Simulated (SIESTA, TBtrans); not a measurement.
# 5 layers of LiF(001) between ordered CoFe, Fe at both faces (100) leads (relaxed at zero bias, lead layers held): electron transport, part 3 of 5

Aim: how much does the transmission of 5 layers of LiF(001) between ordered CoFe, Fe at both faces (100) leads (relaxed at zero bias, lead layers held) hang on the level of theory, and what does each level cost? The current runs along the third cell vector; the first and last atoms are layers of the leads.

SIESTA 5.4.2 and TBtrans 5.4.2; PBE, numerical atomic orbitals (DZP), PseudoDojo norm-conserving files converted to PSML; other levels are named step by step (the session's first sound run).

So far. Step 2 (Relaxing the channel): The path lists 4 of the run's 5 geometries; the energy of the last one is missing from the table. From the first geometry to the last the energy changes by -0.0719 eV. Step 3 (Bulk run of the lead): SIESTA lists orbital radii in bohr. The longest on the lead's atoms, 6.58 bohr, is 3.48 Å, so two such orbitals overlap up to 6.96 Å; the nearest atoms of layers two apart are 10.20 Å apart.

## (4) The junction at zero bias, case PBE, DZP, periodic

This step: PBE, numerical atomic orbitals (DZP), PseudoDojo norm-conserving files converted to PSML; periodic run of the junction (SIESTA 5.4.2).

System of this step: 5 layers of LiF(001) between ordered CoFe, Fe at both faces (100) leads as built, then relaxed. The cell holds 27 atoms: 8 Co, 9 Fe, 5 F and 5 Li. Its edges and angles: a = 2.857 Å, b = 2.857 Å, c = 35.556 Å, α = 90.0°, β = 90.0°, γ = 90.0°. Regions: left electrode layer, 6 atoms (3 Co and 3 Fe); scattering region, 15 atoms (2 Co, 3 Fe, 5 F and 5 Li); right electrode layer, 6 atoms (3 Co and 3 Fe). The structure's axis is c.

The junction runs as a periodic cell, and its Hamiltonian is saved for the transmission.

Input file DEV.fdf:

```
SystemLabel DEV
NumberOfAtoms 27
NumberOfSpecies 4
%block ChemicalSpeciesLabel
  1 27 Co
  2 26 Fe
  3 9 F
  4 3 Li
%endblock ChemicalSpeciesLabel
LatticeConstant 1.0 Ang
%block LatticeVectors
  2.857000 0.000000 0.000000
  0.000000 2.857000 0.000000
  0.000000 0.000000 35.556000
%endblock LatticeVectors
AtomicCoordinatesFormat Ang
%block AtomicCoordinatesAndAtomicSpecies
  0.000000 0.000000 0.714250 1
  1.428500 1.428500 2.142750 2
  0.000000 0.000000 3.571250 1
  1.428500 1.428500 4.999750 2
  0.000000 0.000000 6.428250 1
  1.428500 1.428500 7.856750 2
  0.000000 0.000000 9.295366 1
  1.428500 1.428500 10.641958 2
  1.428500 1.428500 12.981768 3
  0.000000 0.000000 12.945598 4
  0.000000 0.000000 15.015964 3
  1.428500 1.428500 15.025683 4
  1.428500 1.428500 17.063784 3
  0.000000 0.000000 17.063847 4
  0.000000 0.000000 19.111682 3
  1.428500 1.428500 19.101703 4
  1.428500 1.428500 21.143927 3
  -0.000000 -0.000000 21.182611 4
  1.428500 1.428500 23.484126 2
  0.000000 -0.000000 24.833306 1
  1.428500 1.428500 26.286357 2
  0.000000 0.000000 27.699250 1
  1.428500 1.428500 29.127750 2
  0.000000 0.000000 30.556250 1
  1.428500 1.428500 31.984750 2
  0.000000 0.000000 33.413250 1
  1.428500 1.428500 34.841750 2
%endblock AtomicCoordinatesAndAtomicSpecies
%block DM.InitSpin
  1 1.80
  2 2.60
  3 1.80
  4 2.60
  5 1.80
  6 2.60
  7 1.80
  8 2.60
  19 2.60
  20 1.80
  21 2.60
  22 1.80
  23 2.60
  24 1.80
  25 2.60
  26 1.80
  27 2.60
%endblock DM.InitSpin
XC.Functional GGA
XC.Authors PBE
PAO.BasisSize DZP
PAO.EnergyShift 0.01 Ry
PAO.SplitNorm 0.15
Mesh.Cutoff 300 Ry
ElectronicTemperature 300 K
Spin polarized
MaxSCFIterations 200
SCF.MustConverge true
SCF.DM.Tolerance 0.0001
SCF.H.Tolerance 0.001 eV
SCF.Mixer.Method Pulay
SCF.Mixer.Weight 0.05
SCF.Mixer.History 10
WriteMullikenPop 1
PAO.Polarization.NonPerturbative true
%block kgrid.MonkhorstPack
  10 0 0 0.0
  0 10 0 0.0
  0 0 2 0.0
%endblock kgrid.MonkhorstPack
%block TS.Elecs
  Left
  Right
%endblock TS.Elecs
%block TS.Elec.Left
  HS ELEC.TSHS
  DM-init bulk
  chemical-potential Left
  semi-inf-direction -A3
  electrode-position 1
  bulk true
  Eta 0.0001 eV
  Out-of-core false
  tbt.Out-of-core false
%endblock TS.Elec.Left
%block TS.Elec.Right
  HS ELEC.TSHS
  DM-init bulk
  chemical-potential Right
  semi-inf-direction +A3
  electrode-position end -1
  bulk true
  Eta 0.0001 eV
  Out-of-core false
  tbt.Out-of-core false
%endblock TS.Elec.Right
%block TS.ChemPots
  Left
  Right
%endblock TS.ChemPots
%block TS.ChemPot.Left
  mu V/2
  contour.eq
    begin
      C-Left
      T-Left
    end
%endblock TS.ChemPot.Left
%block TS.Contour.C-Left
  part circle
  from -120.0 eV + V/2 to -10 kT + V/2
  points 40
  method g-legendre
%endblock TS.Contour.C-Left
%block TS.Contour.T-Left
  part tail
  from prev to inf
  points 10
  method g-fermi
%endblock TS.Contour.T-Left
%block TS.ChemPot.Right
  mu -V/2
  contour.eq
    begin
      C-Right
      T-Right
    end
%endblock TS.ChemPot.Right
%block TS.Contour.C-Right
  part circle
  from -120.0 eV - V/2 to -10 kT - V/2
  points 40
  method g-legendre
%endblock TS.Contour.C-Right
%block TS.Contour.T-Right
  part tail
  from prev to inf
  points 10
  method g-fermi
%endblock TS.Contour.T-Right
TS.Elecs.Neglect.Principal true
TS.Contours.Eq.Pole 2.5 eV
%block TS.Contours.nEq
  neq
%endblock TS.Contours.nEq
%block TS.Contour.nEq.neq
  part line
  from -|V|/2 - 5 kT to |V|/2 + 5 kT
  delta 0.02 eV
  method mid-rule
%endblock TS.Contour.nEq.neq
Diag.ParallelOverK true
SaveElectrostaticPotential true
DM.UseSaveDM true
SolutionMethod diagon
TS.HS.Save true
```

Command:

```console
$ OMP_NUM_THREADS=1 mpirun -n 4 siesta DEV.fdf > periodic.scf0.out
```

Output:

```text
[set-up: chosen lines alone; mixer, timer, moment and ruler lines and repeats of a warning are left out throughout]
                           *  WELCOME TO SIESTA  *
reinit: Reading from file DEV.fdf
reinit: System Label: DEV
Semicore shell(s) with  8 electrons included in the valence for Co
Semicore shell(s) with  8 electrons included in the valence for Fe
Semicore shell(s) with  2 electrons included in the valence for Li
# WARNING: This information might be incomplete!
siesta: System type = bulk
initatomlists: Number of atoms, orbitals, and projectors:     27   418   411
redata: Spin configuration                          = collinear
redata: Mesh Cutoff                                 =   300.0000 Ry
redata: Max. number of SCF Iter                     =      200
Total number of electrons:   330.000000
siesta: k-grid: Number of k-points = 116
Attempting to read DM from file... Failed...
InitMesh: MESH = 30 x 30 x 384 = 345600
InitMesh: Mesh cutoff (required, used) =   300.000   304.736 Ry
[...]
iscf     Eharris(eV)        E_KS(eV)     FreeEng(eV)     dDmax    Ef(eV) dHmax(eV)
   scf:    1   -66963.654738   -67894.706910   -67894.739068  0.635247 -1.964774172.941764
   scf:    2    25951.612615   -38636.300702   -38636.329666  1.153127 -4.603372**********
   scf:    3   -31830.367113   -63463.440897   -63463.506972  1.169681 -3.230654705.783378
   scf:    4   -67215.275410   -67929.125798   -67929.180992  0.648204 -3.372718138.509297
   scf:    5   -67176.509427   -67910.919774   -67910.968090  0.485709 -3.663614202.629793
   scf:    6   -68249.204438   -68268.382319   -68268.418048  0.304155 -3.671870 65.709637
   scf:    7   -68316.390639   -68317.280872   -68317.311134  0.206228 -3.834588 20.969489
   scf:    8   -68322.826080   -68323.164029   -68323.194391  0.100351 -3.932357 15.786396
   scf:    9   -68315.333505   -68325.216703   -68325.247892  0.135844 -4.256494 26.194293
   scf:   10   -68262.536903   -68321.186468   -68321.214215  0.168820 -4.928622 43.287563
   scf:   11   -68340.285049   -68331.977483   -68332.007650  0.056701 -4.908967 31.432528
   scf:   12   -68316.737957   -68336.620111   -68336.655171  0.126355 -4.825310 17.367325
   scf:   13   -68342.124890   -68340.222697   -68340.256755  0.045617 -4.815425  9.778974
   scf:   14   -68341.561992   -68341.160594   -68341.193878  0.020404 -4.766622  4.887209
   scf:   15   -68341.452831   -68341.342573   -68341.375370  0.005230 -4.756543  2.152709
   scf:   16   -68341.411175   -68341.381641   -68341.414159  0.001969 -4.748693  1.184080
   scf:   17   -68341.430549   -68341.410906   -68341.442980  0.003481 -4.735690  0.311276
   scf:   18   -68341.448319   -68341.430149   -68341.461808  0.004032 -4.726939  0.526536
   scf:   19   -68341.512635   -68341.471288   -68341.502141  0.010125 -4.708071  0.627152
   scf:   20   -68341.560031   -68341.514637   -68341.544656  0.015050 -4.679820  0.302146
   scf:   21   -68341.526318   -68341.520692   -68341.550576  0.002882 -4.675465  0.121730
   scf:   22   -68341.531595   -68341.526092   -68341.555840  0.002701 -4.670033  0.095407
   scf:   23   -68341.534379   -68341.530451   -68341.560019  0.003071 -4.664851  0.253798
   scf:   24   -68341.541105   -68341.535526   -68341.564774  0.004845 -4.661077  0.155440
   scf:   25   -68341.536834   -68341.536298   -68341.565457  0.001010 -4.660922  0.043889
   scf:   26   -68341.536919   -68341.536608   -68341.565705  0.000572 -4.659182  0.046448
   scf:   27   -68341.536973   -68341.536806   -68341.565859  0.000372 -4.658424  0.046345
   scf:   28   -68341.537272   -68341.537040   -68341.566027  0.000591 -4.656909  0.026354
   scf:   29   -68341.537352   -68341.537194   -68341.566118  0.000559 -4.655281  0.014454
   scf:   30   -68341.537278   -68341.537237   -68341.566148  0.000225 -4.655063  0.017634
   scf:   31   -68341.537309   -68341.537274   -68341.566183  0.000458 -4.655333  0.007625
   scf:   32   -68341.537289   -68341.537282   -68341.566187  0.000096 -4.655248  0.008207
   scf:   33   -68341.537298   -68341.537290   -68341.566191  0.000053 -4.655076  0.004421
   scf:   34   -68341.537282   -68341.537286   -68341.566191  0.000058 -4.655032  0.004936
   scf:   35   -68341.537302   -68341.537294   -68341.566194  0.000079 -4.654867  0.003605
   scf:   36   -68341.537331   -68341.537313   -68341.566200  0.000151 -4.654695  0.004450
   scf:   37   -68341.537378   -68341.537345   -68341.566209  0.000204 -4.654362  0.004630
   scf:   38   -68341.537388   -68341.537366   -68341.566213  0.000150 -4.654093  0.002214
   scf:   39   -68341.537373   -68341.537370   -68341.566213  0.000027 -4.654051  0.001749
   scf:   40   -68341.537369   -68341.537370   -68341.566213  0.000010 -4.654062  0.002118
   scf:   41   -68341.537372   -68341.537371   -68341.566213  0.000025 -4.654033  0.001160
   scf:   42   -68341.537377   -68341.537374   -68341.566213  0.000041 -4.653967  0.000672
SCF Convergence by DM+H criterion
max |DM_out - DM_in|         :     0.0000414585
max |H_out - H_in|      (eV) :     0.0006719749
SCF cycle converged after 42 iterations
[...]
siesta: E_KS(eV) =           -68341.5374
[...]
Max    0.193247    constrained
[...]
siesta: Final energy (eV):
siesta:  Band Struct. =  -11685.901760
siesta:       Kinetic =   31841.289729
siesta:       Hartree =  112661.336160
siesta:         Edftu =       0.000000
siesta:       Eso     =       0.000000
siesta:    Ext. field =       0.000000
siesta:         Exch. =  -10884.681557
siesta:         Corr. =    -569.100909
siesta:     Bulk bias =       0.000000
siesta:   Exch.-corr. =  -11453.782466
siesta:  Ion-electron = -258746.036932
siesta:       Ion-ion =   57355.656135
siesta:       Ekinion =       0.000000
siesta: D3 dispersion =       0.000000
siesta:         Total =  -68341.537374
siesta:         Fermi =      -4.653967
siesta: Atomic forces (eV/Ang):
siesta:      1    0.000000    0.000000    0.002243
siesta:      2   -0.000000    0.000000   -0.052453
siesta:      3    0.000000   -0.000000    0.022091
siesta:      4    0.000000    0.000000   -0.033430
siesta:      5    0.000000    0.000000    0.060293
siesta:      6    0.000000   -0.000000   -0.111812
siesta:      7    0.000000    0.000000   -0.133109
siesta:      8   -0.000000   -0.000000    0.033678
siesta:      9   -0.000000   -0.000000   -0.010252
siesta:     10    0.000000    0.000000   -0.046616
siesta:     11   -0.000000   -0.000000    0.018837
siesta:     12   -0.000000    0.000000   -0.004249
siesta:     13   -0.000000    0.000000   -0.000839
siesta:     14    0.000000    0.000000    0.002560
siesta:     15   -0.000000   -0.000000   -0.022331
siesta:     16    0.000000    0.000000    0.007099
siesta:     17    0.000000    0.000000    0.014229
siesta:     18    0.000000   -0.000000    0.034809
siesta:     19   -0.000000   -0.000000    0.071537
siesta:     20    0.000000   -0.000000    0.193247
siesta:     21    0.000000   -0.000000   -0.058148
siesta:     22    0.000000    0.000000    0.043057
siesta:     23    0.000000    0.000000    0.071566
siesta:     24   -0.000000   -0.000000   -0.033285
siesta:     25   -0.000000   -0.000000    0.012418
siesta:     26    0.000000   -0.000000   -0.032305
siesta:     27   -0.000000   -0.000000   -0.023619
siesta: ----------------------------------------
siesta:    Tot    0.000000   -0.000000    0.025213
[...]
WARNING: BASIS_ENTHALPY and BASIS_HARRIS_ENTHALPY files are deprecated. They will be removed in future releases.
[...]
Mulliken Atomic Populations:
Atom #   charge [q] valence [e]      Sz [e]  Species
     1    -0.007570   17.007570    1.736159  Co
     2     0.007427   15.992573    2.918187  Fe
     3    -0.009208   17.009208    1.732391  Co
     4     0.009757   15.990243    2.924676  Fe
     5    -0.008305   17.008305    1.727305  Co
     6     0.022806   15.977194    2.910115  Fe
     7    -0.178702   17.178702    1.713375  Co
     8     0.314183   15.685817    3.095231  Fe
     9    -0.333867    7.333867    0.021431  F
    10     0.159306    2.840694   -0.028162  Li
    11    -0.388938    7.388938    0.000385  F
    12     0.418259    2.581741    0.003891  Li
    13    -0.392226    7.392226    0.000008  F
    14     0.374520    2.625480    0.002520  Li
    15    -0.388968    7.388968    0.000387  F
    16     0.418337    2.581663    0.004003  Li
    17    -0.334209    7.334209    0.021675  F
    18     0.158387    2.841613   -0.028089  Li
    19     0.315530   15.684470    3.097563  Fe
    20    -0.177939   17.177939    1.712490  Co
    21     0.022486   15.977514    2.909762  Fe
    22    -0.010488   17.010488    1.727813  Co
    23     0.011599   15.988401    2.923558  Fe
    24    -0.010280   17.010280    1.733107  Co
    25     0.008542   15.991458    2.918080  Fe
    26    -0.008253   17.008253    1.735970  Co
    27     0.007815   15.992185    2.923528  Fe
-------------------------------------------
 Total     0.000000               40.437359
[...]
Job completed
Job completed
```

The job ended after 13 min (4 MPI ranks of Arm Neoverse V1, shared host; peak memory 1.3 GiB).

This step gave:

```yaml
free_energy: -68341.5662 eV
fermi_energy: -4.654 eV
orbitals: 418
```

Mulliken moment by element, in μB:

| element | atoms | mean | spread (r.m.s.) | least | largest |
| --- | --- | --- | --- | --- | --- |
| Co | 8 | 1.73 | 0.01 | 1.71 | 1.74 |
| Fe | 9 | 2.96 | 0.07 | 2.91 | 3.10 |
| F | 5 | 0.01 | 0.01 | 0.00 | 0.02 |
| Li | 5 | -0.01 | 0.02 | -0.03 | 0.00 |

The atoms farthest from the mean of their element:

```csv
atom,"x, y, z (Å)",Mulliken moment (μB)
Fe19,"1.43, 1.43, 23.48",3.10
Fe8,"1.43, 1.43, 10.64",3.10
Fe21,"1.43, 1.43, 26.29",2.91
Fe6,"1.43, 1.43, 7.86",2.91
Fe2,"1.43, 1.43, 2.14",2.92
Fe25,"1.43, 1.43, 31.98",2.92
Fe23,"1.43, 1.43, 29.13",2.92
Fe4,"1.43, 1.43, 5.00",2.92
```

This run is periodic; the leads' self-energies come in only at the next step.

(Part 3 of 5 ends here.)

[Logs are printed without paths, hosts, clocks, repeated set-up lines and the standing remarks that a program may print on its own settings, such as how far it seeks lower states.]

[Hosts, paths, dates, database ids (printed as entryN), source tags and the programs' standing remarks are cut or masked in the printed files.]

[The hand estimate by Mott's formula is printed only where it lies within 25 % of the full integral.]
